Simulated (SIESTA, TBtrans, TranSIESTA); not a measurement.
# Transport through 11 atomic layers of GaP(001), P-terminated, between Pt(100) leads (relaxed at zero bias, lead layers held), part 2 of 2

Which level of theory is enough for the transmission of 11 atomic layers of GaP(001), P-terminated, between Pt(100) leads (relaxed at zero bias, lead layers held)? The current runs along the third cell vector; the first and last atoms are layers of the leads.

SIESTA 5.4.2, TranSIESTA 5.4.2 and TBtrans 5.4.2; PBE, numerical atomic orbitals (DZP), PseudoDojo norm-conserving files converted to PSML; other levels are named step by step (the session's first sound run).

So far, conductance (G₀): step 5 (transmission at zero bias) 0.0318. Also open channels of the lead: step 5 4.12.

### 7. Transmission at zero bias, case periodic cell

This step: PBE, numerical atomic orbitals (DZP), PseudoDojo norm-conserving files converted to PSML; Hamiltonian of the periodic cell between leads' self-energies (TBtrans 5.4.2).

File TBT.fdf:

```
TS.Voltage 0 eV
TBT.HS DEV.TSHS
%block TBT.k
  14 0 0 0.0
  0 14 0 0.0
  0 0 1 0.0
%endblock TBT.k
%block TBT.Contour.line
  from -0.62 eV to 0.62 eV
  delta 0.04 eV
  method mid-rule
%endblock TBT.Contour.line
TBT.T.Bulk true
TBT.DOS.Gf true
TBT.T.Eig 0
TBT.Elecs.Eta 0.0001 eV
%include DEV.fdf
```

Run with:

```
> OMP_NUM_THREADS=1 mpirun -n 8 tbtrans TBT.fdf > periodic.tbt0.out
```

The job ended after 2.4 min (8 MPI ranks of Arm Neoverse V2, shared host; peak memory 0.46 GiB).

One spin. Table of transmission by energy, zero at the Fermi level:

```tsv
energy (eV)	transmission
-0.600	0.0154
-0.560	0.0154
-0.480	0.0157
-0.440	0.0160
-0.360	0.0181
-0.320	0.0190
-0.240	0.0234
-0.200	0.0246
-0.160	0.0287
-0.120	0.0331
-0.080	0.0293
-0.040	0.0281
0.000	0.0294
0.040	0.0316
0.080	0.0455
0.160	0.0483
0.200	0.0485
0.240	0.0564
0.320	0.0441
0.360	0.0510
0.440	0.0275
0.480	0.0253
0.560	0.0238
0.600	0.0247
```

The conductance is 0.0310 G0, 2.5 % under that of the case PBE, DZP. Per area that is a resistance of 0.0655 Ω µm².

### 8. Self-consistent junction, 0 V, case basis SZP, periodic cell

This step: PBE, numerical atomic orbitals (SZP), PseudoDojo norm-conserving files converted to PSML; periodic run of the junction (SIESTA 5.4.2).

Changed here: basis SZP, periodic cell. A smaller basis is cheaper as a rule and a larger one more complete; the conductance shows what that is worth. The electrode was run again at this level first.

File DEV.fdf:

```
SystemLabel DEV
NumberOfAtoms 37
NumberOfSpecies 3
%block ChemicalSpeciesLabel
  1 78 Pt
  2 15 P
  3 31 Ga
%endblock ChemicalSpeciesLabel
LatticeConstant 1.0 Ang
%block LatticeVectors
  3.970000 0.000000 0.000000
  0.000000 3.970000 0.000000
  0.000000 0.000000 40.432414
%endblock LatticeVectors
AtomicCoordinatesFormat Ang
%block AtomicCoordinatesAndAtomicSpecies
  0.000000 0.000000 0.992500 1
  1.985000 1.985000 0.992500 1
  1.985000 0.000000 2.977500 1
  0.000000 1.985000 2.977500 1
  0.000000 0.000000 4.962500 1
  1.985000 1.985000 4.962500 1
  1.985000 0.000000 6.947500 1
  0.000000 1.985000 6.947500 1
  -0.000000 -0.000000 8.961182 1
  1.985000 1.985000 8.894985 1
  1.985000 0.000000 10.940176 1
  -0.000000 1.985000 11.039681 1
  0.000000 0.000000 12.351286 2
  1.985000 0.000000 13.816016 3
  1.985000 1.985000 15.153333 2
  -0.000000 1.985000 16.512399 3
  0.000000 0.000000 17.868781 2
  1.985000 0.000000 19.223939 3
  1.985000 1.985000 20.578795 2
  -0.000000 1.985000 21.935065 3
  0.000000 0.000000 23.294029 2
  1.985000 0.000000 24.631170 3
  1.985000 1.985000 26.095840 2
  1.985000 0.000000 27.505526 1
  0.000000 1.985000 27.405256 1
  -0.000000 0.000000 29.557080 1
  1.985000 1.985000 29.492684 1
  1.985000 0.000000 31.500438 1
  0.000000 1.985000 31.525803 1
  0.000000 0.000000 33.484914 1
  1.985000 1.985000 33.484914 1
  1.985000 0.000000 35.469914 1
  0.000000 1.985000 35.469914 1
  0.000000 0.000000 37.454914 1
  1.985000 1.985000 37.454914 1
  1.985000 0.000000 39.439914 1
  0.000000 1.985000 39.439914 1
%endblock AtomicCoordinatesAndAtomicSpecies
XC.Functional GGA
XC.Authors PBE
PAO.BasisSize SZP
PAO.EnergyShift 0.01 Ry
PAO.SplitNorm 0.15
Mesh.Cutoff 300 Ry
ElectronicTemperature 300 K
Spin non-polarized
MaxSCFIterations 200
SCF.MustConverge true
SCF.DM.Tolerance 0.0001
SCF.H.Tolerance 0.001 eV
SCF.Mixer.Method Pulay
SCF.Mixer.Weight 0.05
SCF.Mixer.History 10
WriteMullikenPop 1
%block kgrid.MonkhorstPack
  8 0 0 0.0
  0 8 0 0.0
  0 0 2 0.0
%endblock kgrid.MonkhorstPack
%block TS.Elecs
  Left
  Right
%endblock TS.Elecs
%block TS.Elec.Left
  HS ELEC.TSHS
  DM-init bulk
  chemical-potential Left
  semi-inf-direction -A3
  electrode-position 1
  bulk true
  Eta 0.0001 eV
  Out-of-core true
  tbt.Out-of-core false
%endblock TS.Elec.Left
%block TS.Elec.Right
  HS ELEC.TSHS
  DM-init bulk
  chemical-potential Right
  semi-inf-direction +A3
  electrode-position end -1
  bulk true
  Eta 0.0001 eV
  Out-of-core true
  tbt.Out-of-core false
%endblock TS.Elec.Right
%block TS.ChemPots
  Left
  Right
%endblock TS.ChemPots
%block TS.ChemPot.Left
  mu V/2
  contour.eq
    begin
      C-Left
      T-Left
    end
%endblock TS.ChemPot.Left
%block TS.Contour.C-Left
  part circle
  from -120.0 eV + V/2 to -10 kT + V/2
  points 40
  method g-legendre
%endblock TS.Contour.C-Left
%block TS.Contour.T-Left
  part tail
  from prev to inf
  points 10
  method g-fermi
%endblock TS.Contour.T-Left
%block TS.ChemPot.Right
  mu -V/2
  contour.eq
    begin
      C-Right
      T-Right
    end
%endblock TS.ChemPot.Right
%block TS.Contour.C-Right
  part circle
  from -120.0 eV - V/2 to -10 kT - V/2
  points 40
  method g-legendre
%endblock TS.Contour.C-Right
%block TS.Contour.T-Right
  part tail
  from prev to inf
  points 10
  method g-fermi
%endblock TS.Contour.T-Right
TS.Elecs.Neglect.Principal true
TS.Contours.Eq.Pole 2.5 eV
%block TS.Contours.nEq
  neq
%endblock TS.Contours.nEq
%block TS.Contour.nEq.neq
  part line
  from -|V|/2 - 5 kT to |V|/2 + 5 kT
  delta 0.02 eV
  method mid-rule
%endblock TS.Contour.nEq.neq
Diag.ParallelOverK true
SaveElectrostaticPotential true
DM.UseSaveDM true
SolutionMethod diagon
TS.HS.Save true
```

Run with:

```
> OMP_NUM_THREADS=1 mpirun -n 8 siesta DEV.fdf > szp.scf0.out
```

It took 3 min on 8 MPI ranks; peak memory 2.2 GiB.

Counted from each run's Fermi level, the end layer's on-site energies lie 0.0058 eV from those of the bulk electrode, a small step on average. The largest force on an atom between the electrode layers is 0.40 eV/Å.

### 9. Transmission at zero bias, case basis SZP, periodic cell

This step: PBE, numerical atomic orbitals (SZP), PseudoDojo norm-conserving files converted to PSML; Hamiltonian of the periodic cell between leads' self-energies (TBtrans 5.4.2).

TBT.fdf is that of step 7.

Run with:

```
> OMP_NUM_THREADS=1 mpirun -n 8 tbtrans TBT.fdf > szp.tbt0.out
```

Wall time 48 s (8 MPI ranks); peak memory 0.38 GiB.

One spin. The transmission by energy, zero at the Fermi level:

```tsv
energy (eV)	transmission
-0.600	0.0146
-0.560	0.0147
-0.520	0.0174
-0.480	0.0150
-0.440	0.0152
-0.400	0.0162
-0.360	0.0172
-0.320	0.0182
-0.280	0.0196
-0.240	0.0237
-0.200	0.0239
-0.160	0.0279
-0.120	0.0317
-0.080	0.0282
-0.040	0.0276
0.000	0.0288
0.040	0.0318
0.080	0.0380
0.120	0.0368
0.160	0.0469
0.200	0.0440
0.240	0.0352
0.280	0.0366
0.320	0.0422
0.360	0.0404
0.400	0.0292
0.440	0.0252
0.480	0.0233
0.520	0.0223
0.560	0.0231
0.600	0.0218
```

The conductance is 0.0301 G0, 5.5 % under that of the case PBE, DZP. Per area that is a resistance of 0.0676 Ω µm².

### 10. The junction at zero bias, case functional LDA, periodic cell

This step: LDA, numerical atomic orbitals (DZP), PseudoDojo norm-conserving files converted to PSML; periodic run of the junction (SIESTA 5.4.2).

Changed here: functional LDA, periodic cell. The functional moves the levels of the channel against the Fermi level. The electrode was run again at this level first.

Edit DEV.fdf of step 8 so:

```diff
@@ -54,5 +54,5 @@
 %endblock AtomicCoordinatesAndAtomicSpecies
-XC.Functional GGA
-XC.Authors PBE
-PAO.BasisSize SZP
+XC.Functional LDA
+XC.Authors PW92
+PAO.BasisSize DZP
 PAO.EnergyShift 0.01 Ry
@@ -87,3 +87,3 @@
   Eta 0.0001 eV
-  Out-of-core true
+  Out-of-core false
   tbt.Out-of-core false
@@ -98,3 +98,3 @@
   Eta 0.0001 eV
-  Out-of-core true
+  Out-of-core false
   tbt.Out-of-core false
```

Run with:

```
> OMP_NUM_THREADS=1 mpirun -n 8 siesta DEV.fdf > lda.scf0.out
```

It took 7.2 min on 8 MPI ranks; peak memory 2.6 GiB.

Counted from each run's Fermi level, the end layer's on-site energies lie 0.0069 eV from those of the bulk electrode, a small step on average.

### 11. T(E) at 0 V, case functional LDA, periodic cell

This step: LDA, numerical atomic orbitals (DZP), PseudoDojo norm-conserving files converted to PSML; Hamiltonian of the periodic cell between leads' self-energies (TBtrans 5.4.2).

TBT.fdf is that of step 9.

Run with:

```
> OMP_NUM_THREADS=1 mpirun -n 8 tbtrans TBT.fdf > lda.tbt0.out
```

It took 2.3 min on 8 MPI ranks; peak memory 0.46 GiB.

One spin. Table of transmission by energy, zero at the Fermi level:

energy (eV), transmission and a bar from the least value:
```
   -0.600     0.0188 
   -0.560     0.0189 
   -0.520     0.0209 #
   -0.480     0.0197 #
   -0.440     0.0201 #
   -0.400     0.0214 ##
   -0.360     0.0229 ###
   -0.320     0.0241 ####
   -0.280     0.0254 #####
   -0.240     0.0297 ########
   -0.200     0.0314 #########
   -0.160     0.0358 ############
   -0.120     0.0406 ###############
   -0.080     0.0372 #############
   -0.040     0.0360 ############
    0.000     0.0383 ##############
    0.040     0.0404 ###############
    0.080     0.0563 ##########################
    0.120     0.0493 #####################
    0.160     0.0615 ##############################
    0.200     0.0614 ##############################
    0.240     0.0500 ######################
    0.280     0.0507 ######################
    0.320     0.0541 #########################
    0.360     0.0584 ############################
    0.400     0.0427 #################
    0.440     0.0347 ###########
    0.480     0.0321 #########
    0.520     0.0309 #########
    0.560     0.0314 #########
    0.600     0.0323 ##########
```

The conductance is 0.0398 G0, 25 % over that of the case PBE, DZP. Per area that is a resistance of 0.0512 Ω µm².

### 12. Self-consistent junction, 0 V (run 2)

This step: PBE, numerical atomic orbitals (DZP), PseudoDojo norm-conserving files converted to PSML; periodic run of the junction (SIESTA 5.4.2).

 The transverse mesh named in this case acts in the transmission step alone.

Edit DEV.fdf of step 10 so:

```diff
@@ -54,4 +54,4 @@
 %endblock AtomicCoordinatesAndAtomicSpecies
-XC.Functional LDA
-XC.Authors PW92
+XC.Functional GGA
+XC.Authors PBE
 PAO.BasisSize DZP
```

Run with:

```
> OMP_NUM_THREADS=1 mpirun -n 8 siesta DEV.fdf > dense.scf0.out
```

Wall time 8 min (8 MPI ranks); peak memory 2.6 GiB.

Counted from each run's Fermi level, the end layer's on-site energies lie 0.0068 eV from those of the bulk electrode, a small step on average.

### 13. T(E) at 0 V

This step: PBE, numerical atomic orbitals (DZP), PseudoDojo norm-conserving files converted to PSML; Hamiltonian of the periodic cell between leads' self-energies (TBtrans 5.4.2).

Edit TBT.fdf of step 11 so:

```diff
@@ -3,4 +3,4 @@
 %block TBT.k
-  14 0 0 0.0
-  0 14 0 0.0
+  28 0 0 0.0
+  0 28 0 0.0
   0 0 1 0.0
```

Run with:

```
> OMP_NUM_THREADS=1 mpirun -n 8 tbtrans TBT.fdf > dense.tbt0.out
```

It took 9.1 min on 8 MPI ranks; peak memory 0.47 GiB.

One spin. The transmission by energy, zero at the Fermi level:

```tsv
energy (eV)	transmission
-0.600	0.0155
-0.560	0.0159
-0.520	0.0165
-0.480	0.0165
-0.440	0.0168
-0.400	0.0173
-0.360	0.0178
-0.320	0.0182
-0.280	0.0198
-0.240	0.0216
-0.200	0.0248
-0.160	0.0279
-0.120	0.0307
-0.080	0.0311
-0.040	0.0320
0.000	0.0338
0.040	0.0354
0.080	0.0394
0.120	0.0412
0.160	0.0448
0.200	0.0477
0.240	0.0463
0.280	0.0478
0.320	0.0444
0.360	0.0483
0.400	0.0451
0.440	0.0390
0.480	0.0292
0.520	0.0278
0.560	0.0281
0.600	0.0288
```

The conductance is 0.0341 G0, 7.0 % over that of the case PBE, DZP. The thermopower is negative, since T(E) rises through the Fermi level. Per area that is a resistance of 0.0597 Ω µm².

### 14. Levels compared

This step: transmission of one junction over levels of basis, functional and code, with cost (SIESTA post-processed).

The levels are set side by side. They share one geometry, unless a row names other leads, so they differ by the settings that each row names.

Times from shared hosts. Ladder, by row:

```tsv
level	program	T at E_F, sum over listed spins	conductance (G0)	r.m.s. of T(E) from the first row	core-minutes, all zero-bias steps
PBE, DZP	TBtrans	0.03	0.03184	0	211.5
periodic cell	TBtrans	0.02936	0.03105	0.003226	82.88
basis SZP, periodic cell	TBtrans	0.02879	0.03007	0.003079	31.24
functional LDA, periodic cell	TBtrans	0.03834	0.03977	0.007571	78.02
periodic cell, transverse k mesh 28×28	TBtrans	0.03378	0.03406	0.004449	138.5
```

1e-10 stands for smaller values and for energies where a level's lead has no channel. Table of transmission by energy, zero at the Fermi level:

```tsv
energy (eV)	PBE, DZP	periodic cell	basis SZP, periodic cell	functional LDA, periodic cell	periodic cell, transverse k mesh …
-0.600	0.0154	0.0154	0.0146	0.0188	0.0155
-0.560	0.0155	0.0154	0.0147	0.0189	0.0159
-0.520	0.0167	0.0173	0.0174	0.0209	0.0165
-0.440	0.0163	0.0160	0.0152	0.0201	0.0168
-0.400	0.0174	0.0169	0.0162	0.0214	0.0173
-0.360	0.0186	0.0181	0.0172	0.0229	0.0178
-0.320	0.0196	0.0190	0.0182	0.0241	0.0182
-0.280	0.0212	0.0206	0.0196	0.0254	0.0198
-0.200	0.0257	0.0246	0.0239	0.0314	0.0248
-0.160	0.0298	0.0287	0.0279	0.0358	0.0279
-0.120	0.0341	0.0331	0.0317	0.0406	0.0307
-0.080	0.0301	0.0293	0.0282	0.0372	0.0311
-0.040	0.0289	0.0281	0.0276	0.0360	0.0320
0.000	0.0300	0.0294	0.0288	0.0383	0.0338
0.040	0.0326	0.0316	0.0318	0.0404	0.0354
0.080	0.0461	0.0455	0.0380	0.0563	0.0394
0.120	0.0413	0.0402	0.0368	0.0493	0.0412
0.160	0.0500	0.0483	0.0469	0.0615	0.0448
0.200	0.0476	0.0485	0.0440	0.0614	0.0477
0.280	0.0394	0.0397	0.0366	0.0507	0.0478
0.320	0.0441	0.0441	0.0422	0.0541	0.0444
0.360	0.0500	0.0510	0.0404	0.0584	0.0483
0.400	0.0327	0.0340	0.0292	0.0427	0.0451
0.440	0.0273	0.0275	0.0252	0.0347	0.0390
0.520	0.0244	0.0243	0.0223	0.0309	0.0278
0.560	0.0239	0.0238	0.0231	0.0314	0.0281
0.600	0.0249	0.0247	0.0218	0.0323	0.0288
```

### 15. Summary of results

```yaml
conductance_pbe_dzp: 0.0318 G₀
conductance_periodic_cell: 0.0310 G₀
conductance_basis_szp_periodic_cell: 0.0301 G₀
conductance_functional_lda_periodic_cell: 0.0398 G₀
conductance_periodic_cell_transverse_k_mesh_28x28: 0.0341 G₀
largest_force_component_left_on_a_free_atom_in_the_relaxation_shown_at_its_settings: 0.0662 eV/Å
```

**Reading.** The conductance is 0.0318 G0 by PBE, DZP and spans 0.0301 (basis SZP, periodic cell) to 0.0398 G0 (functional LDA, periodic cell) over the 5 levels of the ladder counted here; side tests aren't counted. So the choice matters moderately. In the case PBE, DZP the junction passes 0.78 % of what the lead's channels allow. Among rungs that give a conductance the cost spans 31 to 212 core-minutes on shared hosts, where costs within about 30 % count as alike and the number of cycles enters too; among the ladder's rungs the cheapest within 10 % of the conductance by PBE, DZP is basis SZP, periodic cell, a match at the Fermi level that need not hold over the whole curve. In the case periodic cell T(E) doesn't run one way near the Fermi level; it lies from 0.028 to 0.045 within 0.08 eV. T(E) is not on one transverse mesh throughout (14×14 and 28×28), so differences between cases hold the meshes' errors too. TranSIESTA warns that the electrodes have fewer than the 20 k-points along the current that it recommends. The first level has open boundaries; rungs on a periodic cell are best compared with each other, since against an open run the change of boundary enters too. The barrier is strained to the lead's lattice, with one termination and registry; semilocal functionals give it too small a gap. Spin-orbit coupling is left out. Of the session's 17 records, 4 are not shown: repeated electrode runs and relaxations, cycles of the same form as earlier ones, some side tests of settings, or summaries that rest on unsound runs.

[Logs are printed without paths, hosts, clocks, repeated set-up lines and the standing remarks that a program may print on its own settings, such as how far it seeks lower states.]

[Hosts, paths, dates, database ids (printed as entryN), source tags and the programs' standing remarks are cut or masked in the printed files.]
